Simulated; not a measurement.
# Simulated STM of Ir(110)-(1x2)-F, shortbridge site, part 3 of 3

Wanted: filled- and empty-state images of Ir(110)-(1x2)-F, shortbridge site.

Plane-wave DFT, PBE, built-in PAW (the session's first sound run).

So far, work function, upper face (eV): step 2 (relaxation) 6.07.

## (3) Images and spectra (continued)

Level of this step: plane-wave DFT, PBE, built-in PAW; Tersoff-Hamann images.

Band density in the ca plane at fractional y = 0.500, with atoms of Ir and F within 0.2 Å of it.

Ten steps, logarithmic in the rise over the least value, from '0' (0.00 Å⁻³) to '9' (0.46 Å⁻³), each cell a mean:
```
23344443212233321123431688631000000000000000
12344433443222234322321245310000000000000000
12233345776322357753321011100000000000000000
11223467897632578976431000000000000000000000
01123479999854799998532100000000000000000000
01123479999854799998532100000000000000000000
01223456897632579976432110000000000000000000
12233334676322357743333210000000000000000000
12344433443222334333333211000000000000000000
12344443222333221233333221000000000000000000
12344443212333221234433321000000000000000000
12344433333222223233333221000000000000000000
12334334565322345543333211000000000000000000
11223345897422468864432210000000000000000000
01123468898743689987532100000000000000000000
01123579999854899998632100000000000000000000
01123468898743689987531000000000000000000000
11233456887422468864431000000000000000000000
12334334565322245532321133210000000000000000
12344433222223322222331477520000000000000000
23444443212233320123431799731000000000000000
```
Columns run along c (16.0 Å, from fractional 0.28 to 0.95 of the cell), rows up along a (7.7 Å). Atoms in or near the plane, at fractional coordinates: Ir at (0.41, 0.25), Ir at (0.41, 0.75), Ir at (0.53, 0.25), Ir at (0.53, 0.75), F at (0.65, 0.00).

Band density in the ca plane at fractional y = 0.500, with atoms of Ir and F within 0.2 Å of it.

Ten steps, logarithmic in the rise over the least value, from '0' (0.00 Å⁻³) to '9' (0.74 Å⁻³), each cell a mean:
```
23456543222344421223431698621000000000000000
23455444454333334433331255310000000000000000
12344445786432357753321011100000000000000000
11233467898643579976431000000000000000000000
01123579999854799998532100000000000000000000
01123579999854799998642100000000000000000000
11233457898633579976543210000000000000000000
12344445786422457754443321000000000000000000
13455443444333344444454321000000000000000000
23455543223444432234555421000000000000000000
23456543212444431234555431000000000000000000
23455543333344433334555421000000000000000000
12344444665323356644444321000000000000000000
12233456897422468865443210000000000000000000
01223468998744689987542110000000000000000000
01123579999854799998642100000000000000000000
01223468998744689987532000000000000000000000
12234456897532468864431000000000000000000000
12344444565333346543321133210000000000000000
23455543333344332223331477520000000000000000
23566543212444421134431799631000000000000000
```
Columns run along c (16.0 Å, from fractional 0.28 to 0.95 of the cell), rows up along a (7.7 Å). Atoms in or near the plane, at fractional coordinates: Ir at (0.41, 0.25), Ir at (0.41, 0.75), Ir at (0.53, 0.25), Ir at (0.53, 0.75), F at (0.65, 0.00).

By hand: a state at energy E under a flat barrier decays with κ = 0.512 √(barrier in eV) Å⁻¹. For the window at +0.3 V the mean barrier is 6.06 − (+0.15) = 5.91 eV, so κ = 1.25 Å⁻¹ for states at the zone centre; the fit gives 1.34 Å⁻¹. It is larger, as for states with momentum along the surface, which decay faster.

Over the biases and setpoints the corrugation runs from 0.29 to 0.42 Å.

## (4) Another functional: hamiltonian.xc = "lda"

This step: plane-wave DFT, LDA, built-in PAW; Tersoff-Hamann images, but for the change named below.

The geometry is kept and the functional is LDA; other changes against the main runs: but for the change named below files.

input.yaml reads:

```yaml
crystal:
  lattice:
    - [7.68, 0.0, 0.0]
    - [0.0, 2.7152900398, 0.0]
    - [0.0, 0.0, 23.9252425832]
  atoms:
    - { symbol: Ir, position: [0.0, 0.0, 0.3552733048] }
    - { symbol: Ir, position: [0.5, 0.0, 0.3552733048] }
    - { symbol: Ir, position: [0.25, 0.5, 0.4120186028] }
    - { symbol: Ir, position: [0.75, 0.5, 0.4120186028] }
    - { symbol: Ir, position: [0.0, 0.0, 0.4688406772] }
    - { symbol: Ir, position: [0.5, 0.0, 0.4673683318] }
    - { symbol: Ir, position: [0.2493210146, 0.5, 0.5284501152] }
    - { symbol: Ir, position: [0.7506789854, 0.5, 0.5284501152] }
    - { symbol: Ir, position: [0.0, 0.0, 0.5801856288] }
    - { symbol: Ir, position: [0.5, 0.0, 0.5771197709] }
    - { symbol: F, position: [0.0, 0.5, 0.6499529212] }
kpoints:
  mp_grid: { grid: [8, 22, 1] }
hamiltonian:
  xc: lda
scf:
  occupations: { method: fermi_dirac, width: 0.05 }
  convergence: { dr2_threshold: 1.0e-09 }
  n_extra_bands: 23
efield:
  axis: 3
  dipole_correction: true
  ramp_position: 0.97
  ramp_width: 0.06
output:
  band_densities: [{ e_range: [-1.0, 0] }, { e_range: [0, 1.0] }]
  write_potential: true
  write_density: true
  volumetric_format: npy
basis:
  ecutwfc: "600 eV"
```

Run with:

```console
dft run input.yaml --threads 4 --pin off --max-ram 6144MiB --backend cpu --events-out ev --progress --plain --runs-dir out
```

Numbers of over 12 decimals in the logs are rounded to 6 here.

Output:

```text
[...]
Crystal: 11 atoms, lattice volume = 498.923 Å³
Basis set: ecut = 600 eV, 16711 PW (Γ)
Bands: 112, of which v1, the nominal top of the filled ones, is band 89 counted from 1 (88 counted from 0)
Symmetry: 4 space group operations
[...]
k-points: 60 of 176
[...]
SCF iter   1: F=—  HF=-117417.783370 eV  |F-HF|=—  |Δ(HF+E_count)|=         —  Δρ=9.10e-3  dr2=7.17e-1  ethr=1.77e-3  p=-0.110 e·Å  D=-4.01e-2 V/Å  ΔV_dip=0.96 eV  dr2_dipole=1.38e-1  V_vac-E_F(+/−)=6.11/5.15 eV  ⟨swp⟩=8.4  Hψ=29845  notcnv=0  defer=300
[...]
SCF iter  12: F=-117417.724025 eV  HF=-117417.724025 eV  |F-HF|=1.30e-9  |Δ(HF+E_count)|=   1.19e-8  Δρ=2.67e-7  dr2=6.00e-10  ethr=1.00e-12  p=-0.126 e·Å  D=-4.56e-2 V/Å  ΔV_dip=1.09 eV  dr2_dipole=6.08e-12  V_vac-E_F(+/−)=6.41/5.32 eV  ⟨swp⟩=16.0  Hψ=32085  notcnv=0
SCF 1 converged in 12 iterations: F = -117417.724025 eV  dr2 = 6.00e-10
[...]
SCF converged after 12 iterations
Free energy (F): -117417.724025 eV
[...]
Internal energy: -117417.594573 eV  (E = F + TS)
E sigma→0 (E₀):  -117417.659299 eV
Entropy (-TS):   -0.129451 eV (-11.768 meV/atom)
Fermi energy:    3.162806 eV
Dipole field:    D = -0.045600 V/Å  (p = -0.125729 e·Å, saw-weighted, corrected)
Work function:   Φ+ = 6.4149 eV   Φ− = 5.3239 eV
[...]
--- Band table (eV; the first three rows and the last of 60) ---
  k-point 0: bands = [... 85 lower, 2.4566, 2.8227, 2.8495, 3.1717, 3.2350, 3.3219, 3.3277, 3.6203, ... 19 higher]
  k-point 1: bands = [... 85 lower, 2.5145, 2.8098, 2.8551, 2.9058, 3.1021, 3.2484, 3.3194, 3.3501, ... 19 higher]
  k-point 2: bands = [... 85 lower, 2.4526, 2.6235, 2.6402, 2.8038, 3.0002, 3.1500, 3.1808, 3.3733, ... 19 higher]
  k-point 59: bands = [... 85 lower, 3.4591, 3.5757, 3.7024, 4.0923, 4.2208, 4.2653, 4.2913, 4.3410, ... 19 higher]
--- Band densities, each state counted as filled ---
  window                                       electrons  max residual (eV)  cut levels
  e_range: [-1, 0]                             13.409091             3.4e-6           0
  e_range: [0, 1]                              14.784091             5.0e-4           0
```

Elapsed: 3.5 min, on 4 threads of Arm Neoverse V2, shared host; peak memory 5.9 GiB.

This step gave:

| Quantity | Value |
| --- | --- |
| energy at zero smearing | -117417.6593 eV |
| work function, upper face | 6.415 eV |
| work function, lower face | 5.324 eV |
| dipole along the normal | -0.1257 e·Å |
| decay constant at -1 V | 1.462 Å⁻¹ |
| decay constant at +1 V | 1.344 Å⁻¹ |
| step between the vacuum levels | 1.091 eV |

Tip height over the top atom over a1 and a2. Constant current at the density 5.646e-07 e/Å^3, sample bias -1 V.

Values in Å, 12 rows by 16 columns, each cell a mean:
```
3.68 3.64 3.55 3.43 3.34 3.32 3.35 3.37 3.38 3.36 3.32 3.33 3.40 3.52 3.63 3.68
3.69 3.65 3.56 3.43 3.34 3.32 3.35 3.37 3.38 3.35 3.32 3.33 3.40 3.53 3.64 3.69
3.70 3.67 3.58 3.44 3.35 3.32 3.35 3.37 3.37 3.35 3.32 3.33 3.41 3.55 3.65 3.70
3.72 3.68 3.59 3.45 3.35 3.32 3.34 3.37 3.37 3.35 3.32 3.34 3.42 3.56 3.66 3.71
3.73 3.69 3.60 3.46 3.36 3.32 3.34 3.37 3.37 3.35 3.32 3.34 3.43 3.57 3.67 3.72
3.73 3.70 3.60 3.46 3.36 3.32 3.34 3.37 3.37 3.35 3.32 3.34 3.43 3.57 3.68 3.73
3.73 3.69 3.60 3.46 3.36 3.32 3.34 3.37 3.37 3.35 3.32 3.34 3.43 3.57 3.68 3.73
3.72 3.69 3.59 3.46 3.35 3.32 3.34 3.37 3.37 3.35 3.32 3.34 3.43 3.56 3.67 3.72
3.71 3.67 3.58 3.45 3.35 3.32 3.34 3.37 3.37 3.35 3.32 3.33 3.42 3.55 3.66 3.71
3.70 3.66 3.57 3.44 3.34 3.32 3.35 3.37 3.38 3.35 3.32 3.33 3.41 3.54 3.64 3.69
3.69 3.65 3.56 3.43 3.34 3.32 3.35 3.37 3.38 3.36 3.32 3.33 3.40 3.53 3.63 3.68
3.68 3.64 3.55 3.42 3.34 3.32 3.35 3.37 3.38 3.36 3.32 3.33 3.40 3.52 3.62 3.67
```
Columns: a1 from 0 to 0.984; rows upwards: a2 from 0 to 0.958.

Tip height over the top atom over a1 and a2. Constant current at the density 1.495e-06 e/Å^3, sample bias +1 V.

Ten even steps from '_' (3.36 Å) to '@' (3.68 Å):
```
%%##**==..____..::--======--..____..--++####
%%##**==..____..::--======--..____..--++##%%
%%##**==::____..::--======--..____..--++##%%
%%%%**==::____..::--======--..____..--**##%%
%%%%**==::____..::--======::..____..--**##%%
@@%%##++::____..::--======::..____..==**%%@@
@@%%##++::____..::--======::..____..==**%%@@
@@@@##++::____..::--======::..____::==**%%@@
@@@@##++::____..::--====--::..____::==##%%@@
@@@@##++--______::--====--::..____::==##%%@@
@@@@%%++--______::--====--::..____::==##@@@@
@@@@%%++--______::--====--::..____::==##@@@@
@@@@%%++--______::--====--::..____::==##@@@@
@@@@##++--______::--====--::..____::==##%%@@
@@@@##++::____..::--====--::..____::==##%%@@
@@@@##++::____..::--======::..____::==**%%@@
@@%%##++::____..::--======::..____..==**%%@@
@@%%##++::____..::--======::..____..==**%%@@
%%%%**==::____..::--======::..____..--**##%%
%%%%**==::____..::--======--..____..--**##%%
%%##**==::____..::--======--..____..--++##%%
%%##**==..____..::--======--..____..--++##%%
%%##**==..____..::--======--..____..--++####
%%##**==..____..::--======--..____..--++####
```
Columns: a1 from 0 to 0.984; rows upwards: a2 from 0 to 0.958.

The work function comes to 6.41 eV, +0.36 eV from the first level.

## (5) Another functional: hamiltonian.xc = "r2scan"

This step: plane-wave DFT, r2SCAN, built-in PAW; Tersoff-Hamann images, but for the change named below.

The geometry is kept and the functional is r2SCAN; other changes against the main runs: but for the change named below files.

input.yaml, as its differences from that of step 4:

```diff
@@ -20,3 +20,3 @@
 hamiltonian:
-  xc: lda
+  xc: r2scan
 scf:
```

Output:

```text
[...]
Crystal: 11 atoms, lattice volume = 498.923 Å³
Basis set: ecut = 600 eV, 16711 PW (Γ), exchange–correlation on 256×96×768 points (64 copies of the dense FFT grid, shifted against one another)
Bands: 112, of which v1, the nominal top of the filled ones, is band 89 counted from 1 (88 counted from 0)
Symmetry: 4 space group operations
[...]
k-points: 60 of 176
[...]
SCF iter   1: F=—  HF=-120288.069234 eV  |F-HF|=—  |Δ(HF+E_count)|=         —  Δρ=9.19e-3  dr2=5.73e-1  dr2_τ=3.59e-1  ethr=1.77e-3  p=-0.110 e·Å  D=-4.01e-2 V/Å  ΔV_dip=0.96 eV  dr2_dipole=4.59e-2  V_vac-E_F(+/−)=6.10/5.14 eV  ⟨swp⟩=8.2  Hψ=30172  notcnv=0  defer=277
[...]
SCF iter  16: F=-120288.298814 eV  HF=-120288.298814 eV  |F-HF|=6.55e-10  |Δ(HF+E_count)|=  3.78e-10  Δρ=2.46e-7  dr2=9.52e-10  dr2_τ=3.87e-11  ethr=1.00e-12  p=-0.140 e·Å  D=-5.08e-2 V/Å  ΔV_dip=1.22 eV  dr2_dipole=2.65e-12  V_vac-E_F(+/−)=6.19/4.97 eV  ⟨swp⟩=4.1  Hψ=16600  notcnv=0
SCF 1 converged in 16 iterations: F = -120288.298814 eV  dr2 = 9.52e-10
[...]
SCF converged after 16 iterations
an eigenvalue changed by more than its tolerance at an iteration that met the thresholds in force, so the SCF went on 2 times, its first undamped step at iteration 13: the last check found none over its tolerance
Free energy (F): -120288.298814 eV
[...]
Internal energy: -120288.179635 eV  (E = F + TS)
E sigma→0 (E₀):  -120288.239224 eV
Entropy (-TS):   -0.119179 eV (-10.834 meV/atom)
Fermi energy:    3.391797 eV
Dipole field:    D = -0.050851 V/Å  (p = -0.140208 e·Å, saw-weighted, corrected)
Work function:   Φ+ = 6.1897 eV   Φ− = 4.9730 eV
[...]
--- Band table (eV; the first three rows and the last of 60) ---
  k-point 0: bands = [... 85 lower, 2.6817, 3.0103, 3.0778, 3.4167, 3.4681, 3.5670, 3.6545, 3.9083, ... 19 higher]
  k-point 1: bands = [... 85 lower, 2.7346, 3.0002, 3.0782, 3.1535, 3.3343, 3.4990, 3.5663, 3.6550, ... 19 higher]
  k-point 2: bands = [... 85 lower, 2.6742, 2.8375, 2.8681, 2.9870, 3.2367, 3.3984, 3.3992, 3.6497, ... 19 higher]
  k-point 59: bands = [... 85 lower, 3.7147, 3.8126, 3.9952, 4.3271, 4.5554, 4.5755, 4.5827, 4.6462, ... 19 higher]
--- Band densities, each state counted as filled ---
  window                                       electrons  max residual (eV)  cut levels
  e_range: [-1, 0]                             12.931818             2.8e-6           0
  e_range: [0, 1]                              13.545455             5.0e-4           0
```

Wall time 6.4 min (4 threads); peak memory 5.1 GiB.

This step gave:

```yaml
energy_at_zero_smearing: -120288.2392 eV
work_function_upper_face: 6.190 eV
work_function_lower_face: 4.973 eV
dipole_along_the_normal: -0.1402 e·Å
decay_constant_at_minus_1_v: 1.449 Å⁻¹
decay_constant_at_plus_1_v: 1.333 Å⁻¹
step_between_the_vacuum_levels: 1.217 eV
```

Tip height over the top atom over a1 and a2. Constant current at the density 4.558e-07 e/Å^3, sample bias -1 V.

Ten even steps from '0' (3.33 Å) to '9' (3.73 Å):
```
8875310001111000024678
8875310001111000024678
8875310001111000024688
8875310001111000024688
9875310001111000025789
9875310001111000025789
9976310001111000135789
9986310001111000135789
9986410001111000135799
9986410001111000135799
9986410001111000135799
9986410001111000135799
9986410001111000135799
9986410001111000135799
9986410001111000135799
9986310001111000135789
9976310001111000135789
9875310001111000025789
9875310001111000025789
8875310001111000024688
8875310001111000024688
8875310001111000024678
8875310001111000024678
8865310001111000024678
```
Columns: a1 from 0 to 0.984; rows upwards: a2 from 0 to 0.958.

Tip height over the top atom over a1 and a2. Constant current at the density 1.253e-06 e/Å^3, sample bias +1 V.

Ten even steps from '_' (3.35 Å) to '@' (3.63 Å):
```
##**++--____..--++##%%%%##**==..____::==**##
####++--____..--++##%%%%##**==..____::==**##
####++--..__..--++##%%%%##**==..____::==**##
%%##++--..__..--++##%%%%##**==..____::++##%%
%%##**--..__..--++##%%%%##**==..____--++##%%
%%%%**==..__..--++##%%%%##**==..__..--++##%%
@@%%**==..__..--++##%%%%##**--..__..--**%%@@
@@%%##==::__..--++##%%%%##**--..__..--**%%@@
@@@@##==::__..--++##%%%%##**--..__..--**%%@@
@@@@##++::__..--++##%%%%##**--..__..==**%%@@
@@@@##++::__..--++##%%%%##**--..__..==**%%@@
@@@@##++::__..--++##%%%%##**--..__..==**%%@@
@@@@##++::__..--++##%%%%##**--..__..==**%%@@
@@@@##++::__..--++##%%%%##**--..__..==**%%@@
@@@@##==::__..--++##%%%%##**--..__..--**%%@@
@@%%##==::__..--++##%%%%##**--..__..--**%%@@
@@%%**==..__..--++##%%%%##**--..__..--**%%@@
%%%%**==..__..--++##%%%%##**==..__..--++##%%
%%##**--..__..--++##%%%%##**==..____--++##%%
%%##++--..__..--++##%%%%##**==..____::++##%%
####++--..__..--++##%%%%##**==..____::==**##
####++--____..--++##%%%%##**==..____::==**##
##**++--____..--++##%%%%##**==..____::==**##
##**++--____..--++##%%%%##**==..____::==**##
```
Columns: a1 from 0 to 0.984; rows upwards: a2 from 0 to 0.958.

The work function comes to 6.19 eV, +0.13 eV from the first level.

## (6) A changed input

This step: plane-wave DFT, PBE, built-in PAW; Tersoff-Hamann images.

A run with a changed input: it repeats the earlier run that gave the images with kpoints.mp_grid.grid from [8, 22, 1] to [2, 6, 1]; its output block differs too.

input.yaml, as its differences from that of step 5:

```diff
@@ -18,5 +18,5 @@
 kpoints:
-  mp_grid: { grid: [8, 22, 1] }
+  mp_grid: { grid: [2, 6, 1] }
 hamiltonian:
-  xc: r2scan
+  xc: pbe
 scf:
```

Output:

```text
[...]
Crystal: 11 atoms, lattice volume = 498.923 Å³
Basis set: ecut = 600 eV, 16711 PW (Γ)
Bands: 112, of which v1, the nominal top of the filled ones, is band 89 counted from 1 (88 counted from 0)
Symmetry: 4 space group operations
[...]
k-points: 8 of 12
[...]
SCF iter   1: F=—  HF=-120153.414784 eV  |F-HF|=—  |Δ(HF+E_count)|=         —  Δρ=8.01e-3  dr2=5.85e-1  ethr=1.77e-3  p=-0.110 e·Å  D=-4.01e-2 V/Å  ΔV_dip=0.96 eV  dr2_dipole=8.81e-2  V_vac-E_F(+/−)=5.78/4.82 eV  ⟨swp⟩=8.1  Hψ=3850  notcnv=0  defer=42
[...]
SCF iter  12: F=-120153.391387 eV  HF=-120153.391387 eV  |F-HF|=6.98e-10  |Δ(HF+E_count)|=   7.36e-9  Δρ=2.48e-7  dr2=4.49e-10  ethr=1.00e-12  p=-0.123 e·Å  D=-4.45e-2 V/Å  ΔV_dip=1.06 eV  dr2_dipole=4.43e-11  V_vac-E_F(+/−)=6.05/4.98 eV  ⟨swp⟩=16.5  Hψ=3803  notcnv=0
SCF 1 converged in 12 iterations: F = -120153.391387 eV  dr2 = 4.49e-10
[...]
SCF converged after 12 iterations
Free energy (F): -120153.391387 eV
[...]
Internal energy: -120153.252420 eV  (E = F + TS)
E sigma→0 (E₀):  -120153.321903 eV
Entropy (-TS):   -0.138967 eV (-12.633 meV/atom)
Fermi energy:    3.522427 eV
Dipole field:    D = -0.044495 V/Å  (p = -0.122682 e·Å, saw-weighted, corrected)
Work function:   Φ+ = 6.0475 eV   Φ− = 4.9829 eV
[...]
--- Band table (eV; the first three rows and the last of 8) ---
  k-point 0: bands = [... 85 lower, 2.8153, 3.1819, 3.1977, 3.5307, 3.5919, 3.6647, 3.6949, 3.9511, ... 19 higher]
  k-point 1: bands = [... 85 lower, 2.7435, 2.9176, 3.0057, 3.1167, 3.3118, 3.3545, 3.5100, 3.7625, ... 19 higher]
  k-point 2: bands = [... 85 lower, 3.2108, 3.2458, 3.4826, 3.5433, 3.6807, 3.8548, 3.8900, 3.9713, ... 19 higher]
  k-point 7: bands = [... 85 lower, 3.8156, 3.9251, 4.0841, 4.4660, 4.6011, 4.6230, 4.6688, 4.7308, ... 19 higher]
--- Band densities, each state counted as filled ---
  window                                       electrons  max residual (eV)  cut levels
  e_range: [-1, 0]                             13.000000             2.2e-6           0
  e_range: [0, 1]                              14.333333             2.7e-4           0
```

Wall time 27 s (4 threads); peak memory 2.2 GiB.

```
                                    quantity  this run  earlier run  difference
              work function, upper face (eV)     6.048        6.057     -0.0099
              work function, lower face (eV)     4.983        4.962       0.021
               dipole along the normal (e·Å)   -0.1227      -0.1262      0.0035
                decay constant at -1 V (Å⁻¹)     1.412        1.424      -0.011
corrugation at -1 V, setpoint from 3.5 Å (Å)    0.3946       0.4206      -0.026
                decay constant at +1 V (Å⁻¹)     1.312        1.307      0.0057
corrugation at +1 V, setpoint from 3.5 Å (Å)    0.3452       0.3092       0.036
```

What moves beyond 0.01 in its unit (for the dipole 0.5 % and 5e-5 e·Å, for corrugations under 0.1 Å a tenth of their size): dipole along the normal (+0.00352 e·Å), corrugation at +1 V, setpoint from 3.5 Å (+0.036 Å), corrugation at -1 V, setpoint from 3.5 Å (-0.026 Å), work function, lower face (+0.0206 eV) and decay constant at -1 V (-0.0115 Å⁻¹).

The change shows in the results, which are not taken further.

## (7) Outcome

| Quantity | Value |
| --- | --- |
| work function | 6.06 eV |
| filled states, sample bias -0.3 V, setpoint the mean density at 3.5 Å | corrugation 0.41 Å, highest over F |
| filled states, sample bias -1 V, setpoint the mean density at 3.5 Å | corrugation 0.42 Å, highest over F |
| filled states, sample bias -2 V, setpoint the mean density at 3.5 Å | corrugation 0.42 Å, highest over F |
| empty states, sample bias +0.3 V, setpoint the mean density at 3.5 Å | corrugation 0.29 Å, highest over Ir |
| empty states, sample bias +1 V, setpoint the mean density at 3.5 Å | corrugation 0.31 Å, highest over F |
| empty states, sample bias +2 V, setpoint the mean density at 3.5 Å | corrugation 0.34 Å, highest over F |

**Reading.** The bright spots lie over F in the filled states and over Ir or, by bias and height, over F in the empty states, with corrugations from 0.29 to 0.42 Å. Between 3 and 5 Å the density falls as exp(−2κz) with κ from 1.28 to 1.44 Å⁻¹, so the current drops by a factor of 13 to 18 per ångström. The Tersoff-Hamann model takes an s-wave tip and leaves out forces between tip and sample. The in-plane cell was held at the value typed in, not relaxed. Spin-orbit coupling is left out, which matters for the bands of elements this heavy.

[Logs are printed without paths, hosts, clocks, repeated set-up lines and the standing remarks that a program may print on its own settings, such as how far it seeks lower states.]

[Hosts, paths, dates, database ids (printed as entryN), source tags and the programs' standing remarks are cut or masked in the printed files.]
